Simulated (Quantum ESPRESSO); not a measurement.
# CrO2: valence-band photoemission, part 7 of 22

Aim: the valence spectrum of CrO2 from He I to hard X-rays, and which orbitals make each feature.

Quantum ESPRESSO 7.5; DFT, LDA, plane waves, ultrasoft GBRV pseudopotentials, scalar-relativistic (the session's first sound run).

So far. Step 4 (Projected DOS and spectra): At the Fermi level the DOS is 1.79 states/eV a cell, and on the broadened curves Cr 3d holds 67 % of the total there. Step 5 (The base run: bands): Of the bands kept, 3 cross the Fermi level on this path, both spins counted.

### 8. Projected DOS and spectra

Level of this step: DFT, LDA+U, plane waves, ultrasoft GBRV pseudopotentials, scalar-relativistic (Quantum ESPRESSO).

projwfc.x splits the states by atom and shell, which the spectra need, since each shell has its own cross section.

Input file projwfc.in:

```
&projwfc
  prefix = 'pes'
  outdir = './tmp'
  filpdos = 'pes'
  ngauss = 0
  degauss = 0.00735
  DeltaE = 0.05
  Emin = -19.98
  Emax = 22.02
/
```

Run with:

```sh
$ OMP_NUM_THREADS=1 mpirun -n 4 projwfc.x -nk 4 -in projwfc.in > projwfc.out
```

Log:

```text
[banner, memory and clock lines left out]
Program PROJWFC v.7.5 starts

          URL

     ./tmp/pes.save/

     IMPORTANT: XC functional enforced from input :
     Exchange-correlation= PZ
                           (   1   1   0   0   0   0   0)
     Any further DFT definition will be discarded
     Please, verify this is what you really want

     G-vector sticks info

     Check: negative core charge=   -0.000010

     negative rho (up, down):  0.000E+00 5.332E-03

     Gaussian broadening (read from input): ngauss,degauss=   0    0.007350

     Calling projwave ....

  Problem Sizes
  natomwfc =           36
  nbnd     =           44
  nkstot   =          210
  npwx     =         1663
  nkb      =           88

     Atomic states used for projection
     (read from pseudopotential files):

     state #   1: atom   1 (Cr ), wfc  1 (l=0 m= 1)
     state #   2: atom   1 (Cr ), wfc  2 (l=1 m= 1)
     state #   3: atom   1 (Cr ), wfc  2 (l=1 m= 2)
     state #   4: atom   1 (Cr ), wfc  2 (l=1 m= 3)
     state #   5: atom   1 (Cr ), wfc  3 (l=0 m= 1)
     state #   6: atom   1 (Cr ), wfc  4 (l=2 m= 1)
     state #   7: atom   1 (Cr ), wfc  4 (l=2 m= 2)
     state #   8: atom   1 (Cr ), wfc  4 (l=2 m= 3)
     state #   9: atom   1 (Cr ), wfc  4 (l=2 m= 4)
     state #  10: atom   1 (Cr ), wfc  4 (l=2 m= 5)
     state #  11: atom   2 (Cr ), wfc  1 (l=0 m= 1)
     state #  12: atom   2 (Cr ), wfc  2 (l=1 m= 1)
     state #  13: atom   2 (Cr ), wfc  2 (l=1 m= 2)
     state #  14: atom   2 (Cr ), wfc  2 (l=1 m= 3)
     state #  15: atom   2 (Cr ), wfc  3 (l=0 m= 1)
     state #  16: atom   2 (Cr ), wfc  4 (l=2 m= 1)
     state #  17: atom   2 (Cr ), wfc  4 (l=2 m= 2)
     state #  18: atom   2 (Cr ), wfc  4 (l=2 m= 3)
     state #  19: atom   2 (Cr ), wfc  4 (l=2 m= 4)
     state #  20: atom   2 (Cr ), wfc  4 (l=2 m= 5)
     state #  21: atom   3 (O  ), wfc  1 (l=0 m= 1)
     state #  22: atom   3 (O  ), wfc  2 (l=1 m= 1)
     state #  23: atom   3 (O  ), wfc  2 (l=1 m= 2)
     state #  24: atom   3 (O  ), wfc  2 (l=1 m= 3)
     state #  25: atom   4 (O  ), wfc  1 (l=0 m= 1)
     state #  26: atom   4 (O  ), wfc  2 (l=1 m= 1)
     state #  27: atom   4 (O  ), wfc  2 (l=1 m= 2)
     state #  28: atom   4 (O  ), wfc  2 (l=1 m= 3)
     state #  29: atom   5 (O  ), wfc  1 (l=0 m= 1)
     state #  30: atom   5 (O  ), wfc  2 (l=1 m= 1)
     state #  31: atom   5 (O  ), wfc  2 (l=1 m= 2)
     state #  32: atom   5 (O  ), wfc  2 (l=1 m= 3)
     state #  33: atom   6 (O  ), wfc  1 (l=0 m= 1)
     state #  34: atom   6 (O  ), wfc  2 (l=1 m= 1)
     state #  35: atom   6 (O  ), wfc  2 (l=1 m= 2)
     state #  36: atom   6 (O  ), wfc  2 (l=1 m= 3)

 k =   0.0000000000  0.0000000000  0.0000000000
==== e(   1) =   -62.66790 eV ====
     psi = 0.494*[#   1]+0.494*[#  11]+0.003*[#   5]+0.003*[#  15]+0.001*[#  21]
          +0.001*[#  25]+0.001*[#  29]+0.001*[#  33]
    |psi|^2 = 1.000
==== e(   2) =   -62.66225 eV ====
     psi = 0.484*[#   1]+0.484*[#  11]+0.004*[#  23]+0.004*[#  24]+0.004*[#  27]
          +0.004*[#  28]+0.004*[#  31]+0.004*[#  32]+0.004*[#  35]+0.004*[#  36]
          +0.002*[#   5]+0.002*[#  15]
    |psi|^2 = 1.000
==== e(   3) =   -34.40631 eV ====
     psi = 0.247*[#   3]+0.247*[#   4]+0.247*[#  13]+0.247*[#  14]+0.001*[#  21]
          +0.001*[#  25]+0.001*[#  29]+0.001*[#  33]
    |psi|^2 = 1.000
==== e(   4) =   -34.40631 eV ====
     psi = 0.247*[#   3]+0.247*[#   4]+0.247*[#  13]+0.247*[#  14]+0.001*[#  21]
          +0.001*[#  25]+0.001*[#  29]+0.001*[#  33]
    |psi|^2 = 1.000
==== e(   5) =   -34.31772 eV ====
     psi = 0.248*[#   3]+0.248*[#   4]+0.248*[#  13]+0.248*[#  14]
    |psi|^2 = 1.000
==== e(   6) =   -34.31772 eV ====
     psi = 0.248*[#   3]+0.248*[#   4]+0.248*[#  13]+0.248*[#  14]
    |psi|^2 = 1.000
==== e(   7) =   -34.13999 eV ====
     psi = 0.496*[#   2]+0.496*[#  12]+0.002*[#  22]+0.002*[#  26]+0.002*[#  30]
          +0.002*[#  34]
    |psi|^2 = 1.000
==== e(   8) =   -34.12395 eV ====
     psi = 0.498*[#   2]+0.498*[#  12]
    |psi|^2 = 1.000
==== e(   9) =    -8.97405 eV ====
     psi = 0.182*[#   5]+0.182*[#  15]+0.155*[#  21]+0.155*[#  25]+0.155*[#  29]
          +0.155*[#  33]+0.006*[#   1]+0.006*[#  11]
    |psi|^2 = 0.998
==== e(  10) =    -7.09372 eV ====
     psi = 0.211*[#  21]+0.211*[#  25]+0.211*[#  29]+0.211*[#  33]+0.034*[#  10]
          +0.034*[#  20]+0.026*[#   6]+0.026*[#  16]+0.015*[#   5]+0.015*[#  15]

    |psi|^2 = 0.999
==== e(  11) =    -6.67445 eV ====
     psi = 0.246*[#  21]+0.246*[#  25]+0.246*[#  29]+0.246*[#  33]+0.002*[#   3]
          +0.002*[#   4]+0.002*[#  13]+0.002*[#  14]
    |psi|^2 = 0.995
==== e(  12) =    -6.67445 eV ====
     psi = 0.246*[#  21]+0.246*[#  25]+0.246*[#  29]+0.246*[#  33]+0.002*[#   3]
          +0.002*[#   4]+0.002*[#  13]+0.002*[#  14]
    |psi|^2 = 0.995
==== e(  13) =     2.36112 eV ====
     psi = 0.086*[#  10]+0.086*[#  20]+0.072*[#  23]+0.072*[#  24]+0.072*[#  27]
          +0.072*[#  28]+0.072*[#  31]+0.072*[#  32]+0.072*[#  35]+0.072*[#  36]
          +0.066*[#   6]+0.066*[#  16]+0.051*[#   5]+0.051*[#  15]+0.006*[#   1]
          +0.006*[#  11]+0.002*[#  21]+0.002*[#  25]+0.002*[#  29]+0.002*[#  33]

    |psi|^2 = 0.999
==== e(  14) =     3.25850 eV ====
     psi = 0.233*[#   6]+0.233*[#  16]+0.061*[#  23]+0.061*[#  24]+0.061*[#  27]
          +0.061*[#  28]+0.061*[#  31]+0.061*[#  32]+0.061*[#  35]+0.061*[#  36]
          +0.023*[#  10]+0.023*[#  20]
    |psi|^2 = 0.999
==== e(  15) =     3.72649 eV ====
     psi = 0.177*[#   9]+0.177*[#  19]+0.081*[#  23]+0.081*[#  24]+0.081*[#  27]
          +0.081*[#  28]+0.081*[#  31]+0.081*[#  32]+0.081*[#  35]+0.081*[#  36]

    |psi|^2 = 0.998
==== e(  16) =     5.09523 eV ====
     psi = 0.131*[#  22]+0.131*[#  26]+0.131*[#  30]+0.131*[#  34]+0.119*[#   7]
          +0.119*[#   8]+0.119*[#  17]+0.119*[#  18]
    |psi|^2 = 0.999
[...]
psi = 0.131*[#  22]+0.131*[#  26]+0.131*[#  30]+0.131*[#  34]+0.119*[#   7]
          +0.119*[#   8]+0.119*[#  17]+0.119*[#  18]
[...]
psi = 0.122*[#  23]+0.122*[#  24]+0.122*[#  27]+0.122*[#  28]+0.122*[#  31]
          +0.122*[#  32]+0.122*[#  35]+0.122*[#  36]+0.002*[#   3]+0.002*[#   4]
          +0.002*[#  13]+0.002*[#  14]
[...]
psi = 0.122*[#  23]+0.122*[#  24]+0.122*[#  27]+0.122*[#  28]+0.122*[#  31]
          +0.122*[#  32]+0.122*[#  35]+0.122*[#  36]+0.002*[#   3]+0.002*[#   4]
          +0.002*[#  13]+0.002*[#  14]
[...]
+0.004*[#  12]
[...]
+0.006*[#  24]+0.006*[#  27]+0.006*[#  28]+0.006*[#  31]+0.006*[#  32]
          +0.006*[#  35]+0.006*[#  36]+0.002*[#   5]+0.002*[#  15]
[...]
+0.002*[#  13]+0.002*[#  14]
[...]
+0.002*[#  13]+0.002*[#  14]
[...]
+0.031*[#  10]+0.031*[#  20]
[...]
+0.002*[#  11]+0.002*[#  12]
[...]
+0.001*[#  21]+0.001*[#  25]+0.001*[#  29]+0.001*[#  33]
[...]
+0.001*[#  21]+0.001*[#  25]+0.001*[#  29]+0.001*[#  33]
[...]
psi = 0.003*[#  22]+0.003*[#  26]+0.003*[#  30]+0.003*[#  34]
[...]
psi = 0.003*[#  22]+0.003*[#  26]+0.003*[#  30]+0.003*[#  34]
[...]
psi = 0.001*[#   9]+0.001*[#  19]
[...]
psi = 0.002*[#   5]+0.002*[#  15]
[...]
k =   0.0000000000  0.0000000000  0.3788995543
[...]
psi = 0.495*[#   2]+0.495*[#  12]+0.001*[#   5]+0.001*[#  15]
[...]
+0.007*[#  29]+0.007*[#  33]+0.001*[#   1]+0.001*[#  11]
[...]
psi = 0.003*[#  22]+0.003*[#  26]+0.003*[#  30]+0.003*[#  34]
[...]
psi = 0.003*[#  22]+0.003*[#  26]+0.003*[#  30]+0.003*[#  34]
[...]
+0.001*[#  31]+0.001*[#  32]+0.001*[#  35]+0.001*[#  36]
[...]
k =   0.0000000000  0.0000000000  0.5051994058
[...]
psi = 0.247*[#   3]+0.247*[#   4]+0.247*[#  13]+0.247*[#  14]
[...]
psi = 0.247*[#   3]+0.247*[#   4]+0.247*[#  13]+0.247*[#  14]
[...]
+0.001*[#  22]+0.001*[#  26]+0.001*[#  30]+0.001*[#  34]
[...]
+0.005*[#  35]+0.005*[#  36]+0.002*[#   1]+0.002*[#  11]
[...]
+0.005*[#  29]+0.005*[#  33]+0.001*[#   1]+0.001*[#  11]
[...]
+0.002*[#   1]+0.002*[#   6]+0.002*[#  11]+0.002*[#  16]
[...]
psi = 0.003*[#  22]+0.003*[#  26]+0.003*[#  30]+0.003*[#  34]
[...]
+0.002*[#  35]+0.002*[#  36]+0.002*[#   6]+0.002*[#  16]
[...]
k =   0.0000000000  0.0000000000  0.6314992572
[...]
+0.001*[#  31]+0.001*[#  32]+0.001*[#  35]+0.001*[#  36]
[...]
+0.002*[#  21]+0.002*[#  25]+0.002*[#  29]+0.002*[#  33]
[...]
+0.003*[#   1]+0.003*[#  11]+0.002*[#   6]+0.002*[#  16]
[...]
k =   0.0000000000  0.0000000000 -0.7577991087
[...]
psi = 0.247*[#   3]+0.247*[#   4]+0.247*[#  13]+0.247*[#  14]
[...]
psi = 0.247*[#   3]+0.247*[#   4]+0.247*[#  13]+0.247*[#  14]
[...]
+0.001*[#  31]+0.001*[#  32]+0.001*[#  35]+0.001*[#  36]
[...]
psi = 0.003*[#  22]+0.003*[#  26]+0.003*[#  30]+0.003*[#  34]
[...]
psi = 0.003*[#  22]+0.003*[#  26]+0.003*[#  30]+0.003*[#  34]
[...]
k =   0.0000000000  0.1250000000  0.0000000000
[...]
psi = 0.248*[#   3]+0.248*[#   4]+0.248*[#  13]+0.248*[#  14]
[...]
psi = 0.248*[#   3]+0.248*[#   4]+0.248*[#  13]+0.248*[#  14]
[...]
psi = 0.498*[#   2]+0.498*[#  12]
[...]
psi = 0.001*[#   9]+0.001*[#  19]
[...]
k =   0.0000000000  0.1250000000  0.1262998514
[...]
psi = 0.248*[#   3]+0.248*[#   4]+0.248*[#  13]+0.248*[#  14]
[...]
psi = 0.248*[#   3]+0.248*[#   4]+0.248*[#  13]+0.248*[#  14]
[...]
psi = 0.498*[#   2]+0.498*[#  12]
[...]
+0.070*[#  24
[... cut ...]
5 eV ====
[...]
+0.004*[#   1]+0.004*[#  11]+0.002*[#   2]+0.002*[#  12]
[...]
+0.004*[#   1]+0.004*[#  11]+0.002*[#   2]+0.002*[#  12]
[...]
+0.005*[#  22]+0.005*[#  26]+0.005*[#  30]+0.005*[#  34]
[...]
+0.005*[#  22]+0.005*[#  26]+0.005*[#  30]+0.005*[#  34]
[...]
+0.004*[#  10]+0.004*[#  20]
[...]
+0.004*[#  10]+0.004*[#  20]
[...]
+0.002*[#  30]+0.002*[#  34]
[...]
+0.002*[#  30]+0.002*[#  34]
[...]
+0.010*[#  30]+0.010*[#  34]+0.007*[#   6]+0.007*[#  16]
[...]
+0.010*[#  30]+0.010*[#  34]+0.007*[#   6]+0.007*[#  16]
[...]
+0.006*[#  21]+0.006*[#  25]+0.006*[#  29]+0.006*[#  33]
[...]
+0.006*[#  21]+0.006*[#  25]+0.006*[#  29]+0.006*[#  33]
[...]
psi = 0.002*[#   5]+0.002*[#  15]
[...]
psi = 0.002*[#   5]+0.002*[#  15]
[...]
+0.001*[#   1]+0.001*[#  11]
[...]
+0.001*[#   1]+0.001*[#  11]
[...]
psi = 0.010*[#   5]+0.010*[#  15]
[...]
psi = 0.010*[#   5]+0.010*[#  15]
[...]
k =  -0.5000000000 -0.5000000000  0.0000000000
[...]
+0.002*[#  34]
[...]
+0.002*[#  34]
[...]
+0.003*[#  14]
[...]
+0.003*[#  14]
[...]
+0.078*[#   8]+0.078*[#  17]+0.078*[#  18]
[...]
+0.078*[#   8]+0.078*[#  17]+0.078*[#  18]
[...]
+0.001*[#  14]
[...]
+0.001*[#  14]
[...]
+0.003*[#  12]
[...]
+0.003*[#  12]
[...]
+0.002*[#  13]+0.002*[#  14]
[...]
+0.002*[#  13]+0.002*[#  14]
[...]
+0.004*[#  25]+0.004*[#  29]+0.004*[#  33]+0.002*[#   5]+0.002*[#  15]

[...]
+0.001*[#  26]+0.001*[#  30]+0.001*[#  34]
[...]
psi = 0.247*[#   7]+0.247*[#   8]+0.247*[#  17]+0.247*[#  18]+0.001*[#  22]
          +0.001*[#  26]+0.001*[#  30]+0.001*[#  34]
[...]
psi = 0.408*[#   9]+0.408*[#  19]+0.023*[#  23]+0.023*[#  24]+0.023*[#  27]
          +0.023*[#  28]+0.023*[#  31]+0.023*[#  32]+0.023*[#  35]+0.023*[#  36]

    |psi|^2 = 0.998
==== e(  30) =    13.76900 eV ====
     psi = 0.408*[#   9]+0.408*[#  19]+0.023*[#  23]+0.023*[#  24]+0.023*[#  27]
          +0.023*[#  28]+0.023*[#  31]+0.023*[#  32]+0.023*[#  35]+0.023*[#  36]

    |psi|^2 = 0.998
==== e(  31) =    15.38614 eV ====
     psi = 0.222*[#   6]+0.222*[#  16]+0.140*[#  10]+0.140*[#  20]+0.021*[#  21]
          +0.021*[#  25]+0.021*[#  29]+0.021*[#  33]+0.019*[#   5]+0.019*[#  15]
          +0.019*[#  23]+0.019*[#  24]+0.019*[#  27]+0.019*[#  28]+0.019*[#  31]
          +0.019*[#  32]+0.019*[#  35]+0.019*[#  36]
    |psi|^2 = 0.997
==== e(  32) =    15.38614 eV ====
     psi = 0.222*[#   6]+0.222*[#  16]+0.140*[#  10]+0.140*[#  20]+0.021*[#  21]
          +0.021*[#  25]+0.021*[#  29]+0.021*[#  33]+0.019*[#   5]+0.019*[#  15]
          +0.019*[#  23]+0.019*[#  24]+0.019*[#  27]+0.019*[#  28]+0.019*[#  31]
          +0.019*[#  32]+0.019*[#  35]+0.019*[#  36]
    |psi|^2 = 0.997
==== e(  33) =    15.88508 eV ====
     psi = 0.173*[#   7]+0.173*[#   8]+0.173*[#  17]+0.173*[#  18]+0.077*[#  22]
          +0.077*[#  26]+0.077*[#  30]+0.077*[#  34]
    |psi|^2 = 0.997
==== e(  34) =    15.88508 eV ====
     psi = 0.173*[#   7]+0.173*[#   8]+0.173*[#  17]+0.173*[#  18]+0.077*[#  22]
          +0.077*[#  26]+0.077*[#  30]+0.077*[#  34]
    |psi|^2 = 0.997
==== e(  35) =    21.31461 eV ====

    |psi|^2 = 0.008
==== e(  36) =    21.31461 eV ====

    |psi|^2 = 0.008
==== e(  37) =    23.00966 eV ====
     psi = 0.326*[#   5]+0.326*[#  15]+0.027*[#  21]+0.027*[#  25]+0.027*[#  29]
          +0.027*[#  33]+0.016*[#  23]+0.016*[#  24]+0.016*[#  27]+0.016*[#  28]
          +0.016*[#  31]+0
```

Elapsed: 3 s, on 4 MPI ranks of Arm Neoverse V1, shared host; 13 s of CPU time.

Numbers from this step:

```yaml
share_of_occupied_states_in_no_projected_shell: 0.0043 of the occupied states in the window
dos_at_the_fermi_level: 0.8251 states/eV/cell
```

Side by side:

```csv
quantity,this run,base run,difference
DOS at the Fermi level (states/eV/cell),0.8251,1.786,-0.961
```

(Part 7 of 22 ends here.)

[Logs are printed without paths, hosts, clocks, repeated set-up lines and the standing remarks that a program may print on its own settings, such as how far it seeks lower states.]

[Hosts, paths, dates, database ids (printed as entryN), source tags and the programs' standing remarks are cut or masked in the printed files.]

[Maps of the electrostatic potential energy from the unnamed code leave out the sawtooth potential of an applied field or a dipole correction, so their vacuum need not be flat; work functions include it.]

[Peak lists hold at most the 14 tallest peaks of each spectrum; further lines can be left out.]
